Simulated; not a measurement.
# Hf2CS2 MXene monolayer in a perpendicular field

Wanted: the out-of-plane response of the Hf2CS2 MXene monolayer. A positive field points along +c.

Main program and level: unnamed code; plane-wave DFT, PBE-D3(BJ), built-in PAW (set soft_1); PAW set soft_1.

### 1. The structure

The cell holds 5 atoms: 2 S, 2 Hf and 1 C. Cell: a = 3.289 Å, b = 3.289 Å, c = 43.420 Å, α = 90.0°, β = 90.0°, γ = 120.0°. Vacuum lies along c.

### 2. Relaxing the slab

The starting cell is a guess, so the in-plane lattice and the atoms are relaxed first, with the slab cut off from its images along the normal.

Contents of input.yaml:

```yaml
crystal:
  lattice:
    - [3.289, 0.0, 0.0]
    - [-1.6445, 2.848357553, 0.0]
    - [0.0, 0.0, 43.4202985289]
  atoms:
    - { symbol: S, position: [0.3333333333, 0.6666666667, 0.428371076] }
    - { symbol: Hf, position: [0.6666666667, 0.3333333333, 0.4701118643] }
    - { symbol: C, position: [0.0, 0.0, 0.5] }
    - { symbol: Hf, position: [0.3333333333, 0.6666666667, 0.5298881357] }
    - { symbol: S, position: [0.6666666667, 0.3333333333, 0.571628924] }
  periodic: [true, true, false]
kpoints:
  mp_grid: { grid: [12, 12, 1] }
hamiltonian:
  xc: pbe
  dispersion: d3bj
  pseudopotentials: { kind: paw, paw: { folder: soft_1 } }
scf:
  occupations: { method: fermi_dirac, width: 0.05 }
  convergence: { dr2_threshold: 1.0e-09 }
relax:
  f_tol: 0.004
  max_steps: 90
  cell: {}
output:
  write_potential: true
  write_density: true
  volumetric_format: npy
```

Started as:

```
$ dft run input.yaml --threads 2 --pin off --max-ram 3072MiB --backend cpu --events-out ev --progress --plain --runs-dir out
```

Numbers of over 12 decimals in the logs are rounded to 6 here.

Log:

```text
Warning: relax.cell: scf.convergence.dr2_threshold = 1e-9 eV is looser than the 1.90043192953e-10 eV advised for a relaxation that steers and ends on the stress (1e-10 eV for each atom of the cell: 5, times the square of relax.cell.stress_2d_tol = 0.05 N/m over 16.2 Å (the atoms' height at the walk's start and 5 Å past either face), 3.083e-2 GPa, over a crystal's default 0.05). What an SCF threshold leaves in a stress goes as its square root, and in the free energy as the threshold itself, and one threshold admits the most on a small cell: [figures from the program's tests cut] Set scf.convergence.dr2_threshold to 1.90043192953e-10 eV or tighter. [rest of the remark cut]
Engine: dft, x86_64-unknown-linux-gnu
Pseudopotentials: kind: paw
Pseudopotential: S, paw, valence charge 6, recommended cutoff 420 eV (normal), soft_1/S.paw
Pseudopotential: Hf, paw, valence charge 26, recommended cutoff 420 eV (normal), soft_1/Hf.paw
Pseudopotential: C, paw, valence charge 4, recommended cutoff 420 eV (normal), soft_1/C.paw
Functional definition: PBE
  parameter kappa = 0.804
  parameter beta = 0.066725
  exchange = pbe_x(kappa = kappa, mu = beta*pi^2/3)
  correlation = pbe_c(beta = beta)
Crystal: 5 atoms, lattice volume = 406.772 Å³
Basis set: ecut = 420 eV, 8101 PW (Γ), exchange–correlation on 48×48×600 points (8 copies of the dense FFT grid, shifted against one another)
Bands: 41, of which v1, the nominal top of the filled ones, is band 34 counted from 1 (33 counted from 0)
Symmetry: 12 space group operations
Space group: P-3m1 (ITA 164), of the structure as read, at distance tolerance 7.4e-5 Å
k-points: 19 of 144
Non-local potential: S, projectors of the file, l = 0: 2, l = 1: 2, l = 2: 1
Non-local potential: Hf, projectors of the file, l = 0: 3, l = 1: 2, l = 2: 2, l = 3: 3
Non-local potential: C, projectors of the file, l = 0: 2, l = 1: 2, l = 2: 1
PAW form: soft (Blöchl's): semilocal exchange-correlation on the pseudo side does not see the compensation charge
PAW one-centre angular grid: S, 110 points (default); XC on 64 Gauss nodes
PAW one-centre angular grid: Hf, 590 points (default); XC on 64 Gauss nodes
PAW one-centre angular grid: C, 110 points (default); XC on 64 Gauss nodes
Initial density: superposition of atomic densities (neutral atoms: chi_scale 0, normalization atom)
Initial wavefunctions: pseudopotential atomic-orbital guess
Functional: x = pbe(κ = 0.804, μ = 0.219515), c = pbe(β = 0.066725)
SCF iter   1: F=—  HF=-33509.313405 eV  |F-HF|=—  |Δ(HF+E_count)|=         —  Δρ=4.08e-2  dr2=1.23e1  ethr=3.10e-3  ⟨swp⟩=13.8  Hψ=5171  notcnv=0  defer=4
preconditioner: auto → LDOS  [metal: Δε(μ)=0.099 eV  Ē_g=15.662 eV  σ=0.050 eV  W_gap=0.46  n_scr=26 (ndim 8)  ℏωp=14.7 eV  f_vac=0.773  D(μ)=2.63/eV (n_scr^D=14)  β→1.0]
SCF iter   2: F=—  HF=-33508.280822 eV  |F-HF|=—  |Δ(HF+E_count)|=    1.03e0  Δρ=3.76e-2  dr2=8.45e0  ethr=3.10e-3  ⟨swp⟩=5.9  Hψ=2327  notcnv=0  defer=22
SCF iter   3: F=—  HF=-33506.387093 eV  |F-HF|=—  |Δ(HF+E_count)|=    1.89e0  Δρ=3.78e-3  dr2=7.61e-2  ethr=3.10e-3  ⟨swp⟩=4.8  Hψ=2315  notcnv=0  defer=26
SCF iter   4: F=—  HF=-33506.391083 eV  |F-HF|=—  |Δ(HF+E_count)|=   3.99e-3  Δρ=1.52e-3  dr2=1.50e-2  ethr=1.12e-4  ⟨swp⟩=3.4  Hψ=2202  notcnv=0  defer=27
SCF iter   5: F=—  HF=-33506.378974 eV  |F-HF|=—  |Δ(HF+E_count)|=   1.21e-2  Δρ=7.82e-4  dr2=1.29e-3  ethr=2.21e-5  ⟨swp⟩=3.5  Hψ=1914  notcnv=0  defer=27
SCF iter   6: F=—  HF=-33506.378664 eV  |F-HF|=—  |Δ(HF+E_count)|=   3.10e-4  Δρ=2.06e-4  dr2=7.10e-5  ethr=1.89e-6  ⟨swp⟩=3.3  Hψ=1867  notcnv=0  defer=27
SCF iter   7: F=—  HF=-33506.378735 eV  |F-HF|=—  |Δ(HF+E_count)|=   7.13e-5  Δρ=7.76e-5  dr2=2.64e-5  ethr=1.04e-7  ⟨swp⟩=4.0  Hψ=1972  notcnv=0  defer=27
SCF iter   8: F=—  HF=-33506.378751 eV  |F-HF|=—  |Δ(HF+E_count)|=   1.58e-5  Δρ=1.78e-5  dr2=5.90e-7  ethr=3.88e-8  ⟨swp⟩=2.9  Hψ=1588  notcnv=0  defer=27
SCF iter   9: F=—  HF=-33506.378583 eV  |F-HF|=—  |Δ(HF+E_count)|=   1.68e-4  Δρ=6.22e-6  dr2=1.41e-7  ethr=8.67e-10  ⟨swp⟩=13.3  Hψ=2831  notcnv=0  defer=27
SCF iter  10: F=—  HF=-33506.378583 eV  |F-HF|=—  |Δ(HF+E_count)|=   8.35e-8  Δρ=1.67e-6  dr2=7.88e-9  ethr=2.07e-10  ⟨swp⟩=4.9  Hψ=2235  notcnv=6  defer=27
SCF iter  11: F=—  HF=-33506.378583 eV  |F-HF|=—  |Δ(HF+E_count)|=   2.75e-8  Δρ=3.44e-7  dr2=1.31e-9  ethr=1.00e-12  ⟨swp⟩=35.4  Hψ=18550  notcnv=4
SCF iter  12: F=-33506.378583 eV  HF=-33506.378583 eV  |F-HF|=1.36e-9  |Δ(HF+E_count)|=   3.65e-9  Δρ=6.17e-8  dr2=1.05e-11  ethr=1.00e-12  ⟨swp⟩=13.2  Hψ=11576  notcnv=1
WARN: eigensolver did not converge (k=0): 9 band(s) unlocked after 104 sweeps at occupation × residual norm < 1.00e-8 eV (lowest unlocked band 9, counted from 0, weighed at 2.000 electrons; max residual 2.77e-6 eV among the unlocked bands, 2.77e-6 eV over every band, not weighted by occupation; other slots of this pass that fall short are told together in one closing line; warning suppressed for the rest of this close's residual-converged pass)
SCF 1 converged in 12 iterations: F = -33506.378583 eV  dr2 = 1.05e-11
  Residual-converged pass: ⟨swp⟩=6.4  Hψ=2784  notcnv=9  max |occ|·‖R‖ = 5.5e-6 eV (tolerance 1.0e-8 eV)  dr2=1.05e-11  dr2_onsite=6.57e-13  max |Δocc| = 9.0e-14
  greatest PAW one-centre occupation: 0.999 electrons in one spin orbital (limit 2), on the Hf atom at site 3 (counted from 0), in its partial waves of l = 0
relax step   1: F+E_penalty+E_count = -33506.37858304 eV  Δ(F+E_penalty+E_count) = +0.000e0 eV  max|allowed force component| = 1.945e0 eV/Å  Δτ_max = 0.0000 Å  P = +3.927 N/m  Ω = 406.772 Å³  fix = [c, alpha, beta]  reactions: c +0.000 N/m  (12 SCF iters, accepted)
Crystal: 5 atoms, lattice volume = 416.755 Å³
Basis set: ecut = 420 eV, 8257 PW (Γ), exchange–correlation on 48×48×600 points (8 copies of the dense FFT grid, shifted against one another)
Initial density: handed on by an earlier stage of this run
Initial wavefunctions: those handed on with the density
iter 1 solved again at ethr=3.11e-4 eV; its pass at ethr=3.10e-3 eV (dr2=2.11e-1 eV) is discarded
SCF iter   1: F=—  HF=-33506.894346 eV  |F-HF|=—  |Δ(HF+E_count)|=         —  Δρ=5.70e-3  dr2=2.32e-1  ethr=3.11e-4  ⟨swp⟩=3.5  Hψ=6215  notcnv=0
preconditioner: auto → LDOS  [insulator: Δε(μ)=0.149 eV  Ē_g=16.349 eV  σ=0.050 eV  W_gap=0.62  n_scr=26 (ndim 8)  ℏωp=14.6 eV  f_vac=0.788  D(μ)=0.63/eV (n_scr^D=6)  ε∞_Penn≈1.8  β→1.0]
SCF iter   2: F=—  HF=-33506.959660 eV  |F-HF|=—  |Δ(HF+E_count)|=   6.53e-2  Δρ=6.58e-3  dr2=5.27e-1  ethr=3.11e-4  ⟨swp⟩=5.3  Hψ=1924  notcnv=0
[...]
SCF iter   8: F=—  HF=-33506.648579 eV  |F-HF|=—  |Δ(HF+E_count)|=   5.71e-7  Δρ=1.35e-6  dr2=6.44e-9  ethr=7.44e-11  ⟨swp⟩=2.8  Hψ=1765  notcnv=0
SCF iter   9: F=-33506.648580 eV  HF=-33506.648580 eV  |F-HF|=2.35e-8  |Δ(HF+E_count)|=   6.28e-8  Δρ=3.60e-7  dr2=3.37e-10  ethr=1.47e-12  ⟨swp⟩=13.8  Hψ=7713  notcnv=0
SCF 3 converged in 9 iterations: F = -33506.648580 eV  dr2 = 3.37e-10
relax step   3: F+E_penalty+E_count = -33506.64857955 eV  Δ(F+E_penalty+E_count) = +1.876e-1 eV  max|allowed force component| = 1.963e0 eV/Å  Δτ_max = 0.1941 Å  P = -1.989 N/m  Ω = 455.340 Å³  energy of the carried Pulay correction = -4.806e-3 eV  fix = [c, alpha, beta]  (9 SCF iters, rejected (line search))
[...]
relax step   4: F+E_penalty+E_count = -33506.95196740 eV  Δ(F+E_penalty+E_count) = -1.158e-1 eV  max|allowed force component| = 1.158e-1 eV/Å  Δτ_max = 0.0427 Å  P = +0.107 N/m  Ω = 436.462 Å³  energy of the carried Pulay correction = -3.003e-3 eV  fix = [c, alpha, beta]  reactions: c +0.000 N/m  (11 SCF iters, accepted)
[...]
relax step   5: F+E_penalty+E_count = -33506.95246153 eV  Δ(F+E_penalty+E_count) = -4.941e-4 eV  max|allowed force component| = 2.272e-2 eV/Å  Δτ_max = 0.0054 Å  P = +0.005 N/m  Ω = 437.033 Å³  energy of the carried Pulay correction = -3.059e-3 eV  fix = [c, alpha, beta]  reactions: c +0.000 N/m  (8 SCF iters, accepted)
[...]
relax step   6: F+E_penalty+E_count = -33506.95248354 eV  Δ(F+E_penalty+E_count) = -2.200e-5 eV  max|allowed force component| = 1.655e-4 eV/Å  Δτ_max = 0.0009 Å  P = +0.002 N/m  Ω = 437.007 Å³  energy of the carried Pulay correction = -3.056e-3 eV  fix = [c, alpha, beta]  reactions: c +0.000 N/m  (6 SCF iters, accepted)
[...]
relax step   7: F+E_penalty+E_count = -33506.95692406 eV  Δ(F+E_penalty+E_count) = -4.441e-3 eV  max|allowed force component| = 1.416e-3 eV/Å  Δτ_max = 0.0000 Å  P = +0.058 N/m  Ω = 437.007 Å³  fix = [c, alpha, beta]  reactions: c +0.000 N/m  stress off target by 5.80e-2 N/m on what of the cell is left free  SCF on the basis re-selected at this cell (its energy is not comparable with the rows above)  (7 SCF iters)
[...]
relax step   8: F+E_penalty+E_count = -33506.95691638 eV  Δ(F+E_penalty+E_count) = +7.678e-6 eV  max|allowed force component| = 1.640e-4 eV/Å  Δτ_max = 0.0007 Å  P = +0.010 N/m  Ω = 437.207 Å³  energy of the carried Pulay correction = -1.833e-5 eV  fix = [c, alpha, beta]  reactions: c +0.000 N/m  (6 SCF iters, accepted)
iter 1 solved again at ethr=7.93e-7 eV; its pass at ethr=3.10e-3 eV (dr2=5.39e-4 eV) is discarded
SCF iter   1: F=—  HF=-33506.956634 eV  |F-HF|=—  |Δ(HF+E_count)|=         —  Δρ=1.90e-5  dr2=1.41e-7  ethr=7.93e-7  ⟨swp⟩=5.8  Hψ=8732  notcnv=0
eigensolver tolerance schedule: the retry pair's looser diagonalisation over-reported the residual by 3811.22 of it (diagonalisation noise at 38.49 of the residual, at the tolerance the schedule requests for it); recorded, not acted on — ethr = c·dr2/N_el stays at c = 1.0e-1
SCF iter   2: F=—  HF=-33506.956931 eV  |F-HF|=—  |Δ(HF+E_count)|=   2.97e-4  Δρ=8.17e-6  dr2=8.54e-7  ethr=2.08e-10  ⟨swp⟩=6.5  Hψ=3509  notcnv=0
SCF iter   3: F=—  HF=-33506.956931 eV  |F-HF|=—  |Δ(HF+E_count)|=   1.75e-7  Δρ=2.08e-6  dr2=2.15e-8  ethr=2.08e-10  ⟨swp⟩=3.8  Hψ=1491  notcnv=0
SCF iter   4: F=—  HF=-33506.956931 eV  |F-HF|=—  |Δ(HF+E_count)|=   3.92e-7  Δρ=1.23e-6  dr2=2.04e-8  ethr=3.16e-11  ⟨swp⟩=3.1  Hψ=1888  notcnv=0
SCF iter   5: F=—  HF=-33506.956930 eV  |F-HF|=—  |Δ(HF+E_count)|=   3.15e-7  Δρ=4.11e-7  dr2=1.12e-9  ethr=2.99e-11  ⟨swp⟩=3.2  Hψ=1532  notcnv=0
SCF iter   6: F=-33506.956931 eV  HF=-33506.956931 eV  |F-HF|=2.70e-8  |Δ(HF+E_count)|=   6.76e-7  Δρ=1.08e-7  dr2=7.86e-11  ethr=1.47e-12  ⟨swp⟩=18.9  Hψ=8556  notcnv=0
SCF 9 converged in 6 iterations: F = -33506.956931 eV  dr2 = 7.86e-11
relax step   9: F+E_penalty+E_count = -33506.95693099 eV  Δ(F+E_penalty+E_count) = -1.461e-5 eV  max|allowed force component| = 1.635e-4 eV/Å  Δτ_max = 0.0000 Å  P = +0.010 N/m  Ω = 437.207 Å³  fix = [c, alpha, beta]  reactions: c +0.000 N/m  stress off target by 9.85e-3 N/m on what of the cell is left free  SCF on the basis re-selected at this cell (its energy is not comparable with the rows above)  (6 SCF iters)
basis re-selected at this cell: Δ(F+E_penalty+E_count) = -1.461e-5 eV, ΔP = +0.000 N/m vs the last step (what re-selecting the basis moved, of the pressure what is left beyond the Pulay correction that the steps carried, after the strain that the cell walked since its last selection, with what the two solves' SCF thresholds leave and, on support functions, any second-order correction that the steps lacked; it is no m [...]
WARN: The input density's exchange-correlation potential varies sharply where the density is thin. Do not read a vacuum level from v_tot or v_xc, or from such a field of the output density. On a cell that repeats whose density bears no net charge and no dipole along the vacuum's axis use v_es (v_loc + v_h of the components); under efield.dipole_correction with no amplitude use v_es + v_field, which holds any external [...]
SCF converged after 6 iterations
Free energy (F): -33506.956931 eV
Harris-Foulkes:  -33506.956931 eV  (|F-HF|=2.70e-8)
Internal energy: -33506.952400 eV  (E = F + TS)
E sigma→0 (E₀):  -33506.954666 eV
Entropy (-TS):   -0.004531 eV (-0.906 meV/atom)
Fermi energy:    -6.227517 eV
--- Per-component energies (eV) ---
  E_band       = -1460.473869
  E_kinetic    = 1110.262398
  E_local      = -382183.345333  (includes V_loc(G=0)·N_el)
  E_nonlocal   = 214.443669
  E_hartree    = 190140.010829
  E_xc         = -758.368530
  E_vxc        = -733.708096  (∫ρ·V_xc dr)
  E_paw        = -16713.195902  (= ΣΔE_a)
  E_vpaw       = -148.146564  (= ΣTr[D̂ρ^β])
  E_aug_tail   = 0.000156  (compensation charges beyond the density's cutoff)
  E_ewald      = 174684.640793
  E_disp       = -1.400482  (pairwise vdW)
  E_smearing   = -0.004531  (= −TS)
  E_closure    = 0.000000  (closes the sum)
  Σ components = -33506.956931   (vs F -33506.956931, Δ=0.00e0)
--- Forces (eV/Å), atoms counted from 1 ---
  atom   1  S     -0.00000000     0.00000000    -0.00016347
  atom   2  Hf     0.00000000    -0.00000000    -0.00009051
  atom   3  C     -0.00000000    -0.00000000     0.00000000
  atom   4  Hf     0.00000000     0.00000000     0.00009051
  atom   5  S      0.00000000    -0.00000000     0.00016347
  max |Σ_I F_I| component: 6.94e-18 eV/Å
--- 2D stress c σ (N/m, compression-positive) ---
        0.009847      -0.000000      -0.000000
       -0.000000       0.009847       0.000000
       -0.000000       0.000000       0.000000
  P = ½ c Tr σ = 0.0098 N/m
--- Band table (eV; the first three rows and the last of 19) ---
  k-point 0: bands = [... 30 lower, -7.3748, -6.7580, -5.6512, -5.6512, -4.5135, -4.5135, -4.2560, -2.6839, ... 3 higher]
  k-point 1: bands = [... 30 lower, -7.3834, -6.5448, -6.3868, -6.0129, -4.6200, -4.1608, -3.9470, -2.7335, ... 3 higher]
  k-point 2: bands = [... 30 lower, -7.6563, -7.4437, -6.5847, -6.5093, -5.1215, -3.6517, -3.4381, -2.8073, ... 3 higher]
  k-point 18: bands = [... 30 lower, -8.5937, -8.3217, -8.2646, -8.2646, -3.2108, -3.2108, -3.1628, -1.4165, ... 3 higher]
  the weakly bound empty levels are not read free of the cell's end (no_gap_told)
--- Relaxed structure (7 steps of the walk, 6 accepted, 2 SCFs on fresh bases) ---
  F+E_penalty+E_count = -33506.95693099 eV   max|allowed force component| = 1.635e-4 eV/Å   (the final SCF, on the basis selected at the relaxed cell)
  cell:  # Å, volume = 437.2065 Å³
    - [3.409821, 0.0, 0]
    - [-1.704911, 2.952992, 0]
    - [0, 0, 43.4202985289]
  atoms:
    - { symbol: S, position: [0.333333, 0.666667, 0.433724] }
    - { symbol: Hf, position: [0.666667, 0.333333, 0.469656] }
    - { symbol: C, position: [0, 0, 0.5] }
    - { symbol: Hf, position: [0.333333, 0.666667, 0.530344] }
    - { symbol: S, position: [0.666667, 0.333333, 0.566276] }
```

The job ended after 82 s (2 threads of Intel Xeon Platinum 8488C (Sapphire Rapids), shared host; peak memory 0.87 GiB; 2.7 min of CPU time).

The steps of the relaxation:

```csv
step,energy less that of the first step (eV),largest force component (eV/Å),volume (Å³)
1,0.0000,1.9452,406.77
2,-0.4576,0.9524,416.75
3,-0.2700,1.9628,455.34
4,-0.5734,0.1158,436.46
5,-0.5739,0.0227,437.03
6,-0.5739,0.0002,437.01
7*,-0.5783,0.0014,437.01
8,-0.5783,0.0002,437.21
9*,-0.5783,0.0002,437.21
```

Relaxation steps marked * repeat the geometry before them on a plane-wave basis chosen anew for their cell, so energy and pressure can jump there. Relaxation step 3 was tried and not accepted.

The run keeps the 12 symmetry operations that it works with, so distortions that break them were not tested.

```csv
cell as run,before,after,change
a (Å),3.289,3.410,+3.7 %
b (Å),3.289,3.410,+3.7 %
```

The atoms that moved most (Å, along periodic axes as changes of fractional coordinates times the final cell, across vacuum about the mean position):

```csv
atom,dx,dy,dz,length
S5,0.000,0.000,-0.232,0.232
S1,0.000,0.000,0.232,0.232
Hf4,0.000,0.000,0.020,0.020
Hf2,0.000,0.000,-0.020,0.020
```

Final coordinates:

```xyz
5
Lattice="3.4098 0.0000 0.0000 -1.7049 2.9530 0.0000 0.0000 0.0000 43.4203" Properties=species:S:1:pos:R:3
S     0.0000    1.9687   18.8324
Hf    1.7049    0.9843   20.3926
C     0.0000    0.0000   21.7101
Hf    0.0000    1.9687   23.0277
S     1.7049    0.9843   24.5879
```

Numbers from this step:

```
energy at zero smearing : -33506.9547 eV
```

The lattice constant a goes from 3.289 to 3.410 Å.

(Part 1 of 2 ends here.)

[Logs are printed without paths, hosts, clocks, repeated set-up lines and the standing remarks that a program may print on its own settings, such as how far it seeks lower states.]

[Hosts, paths, dates, database ids (printed as entryN), source tags and the programs' standing remarks are cut or masked in the printed files.]

[Maps of the electrostatic potential energy from the program leave out the sawtooth potential of an applied field or a dipole correction, so their vacuum need not be flat; planar profiles and work functions include it.]
